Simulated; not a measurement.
Records of electronic-structure calculations.

```json
{"subject": "Lattice dynamics of PbC (model cell, started as zinc blende)", "lattice_ang": [[0.0, 2.6365, 2.6365], [2.6365, 0.0, 2.6365], [2.6365, 2.6365, 0.0]], "atoms": [["Pb", 0.0, 0.0, 0.0], ["C", 0.25, 0.25, 0.25]], "method": "DFT PBEsol, scalar-relativistic, plane waves, PAW", "program": "unnamed code", "settings_of_one_run": "cutoff 420 eV, 12×12×12 k-mesh, 4×4×4 q-mesh, Methfessel-Paxton occupations, smearing width 0.15 eV", "cost": "4 runs, 3.1 min in all on 4 threads of Arm Neoverse V2, shared host (the runs of this entry)", "notes": "The structure was built from a prototype and need not be the compound’s stable phase. The program’s warnings: phonon interpolation lacks dipole term, phonon interpolation lacks quadrupole term and unresolved pair at count. With no gap, or one that is small against the smearing, the frequencies hang on the k mesh and the smearing, most of all near Kohn anomalies. Spin-orbit coupling is left out, which can matter for the heavy elements here. The starting cell was built on a prototype and not taken from a measurement, so the phase need not exist. These are harmonic frequencies at zero temperature: anharmonic shifts, linewidths and thermal expansion are left out.", "results": {"space_group_after_relaxation_within_0p01_a": "F-43m", "volume_per_atom": "18.3 Å³", "electronic_character": "no gap on this mesh", "highest_optical_mode_at_the_zone_centre_no_lo_to_term": "469 cm⁻¹", "lowest_optical_zone_centre_mode": "469 cm⁻¹", "lowest_mode_on_the_q_mesh_acoustic_modes_at_gamma_apart": "48.0 cm⁻¹", "highest_frequency_on_the_path_or_at_a_solved_wavevector": "559 cm⁻¹", "zero_point_energy_per_atom": "57.1 meV", "heat_capacity_at_300_k": "19.9 J/(mol atoms K)", "vibrational_entropy_at_300_k": "26.8 J/(mol atoms K)", "debye_temperature_second_moment": "692 K", "imaginary_modes_on_the_4x4x4_q_mesh": "none"}}
```

[Logs are printed without paths, hosts, clocks, repeated set-up lines and the standing remarks that a program may print on its own settings, such as how far it seeks lower states.]

[Hosts, paths, dates, database ids (printed as entryN), source tags and the programs' standing remarks are cut or masked in the printed files.]
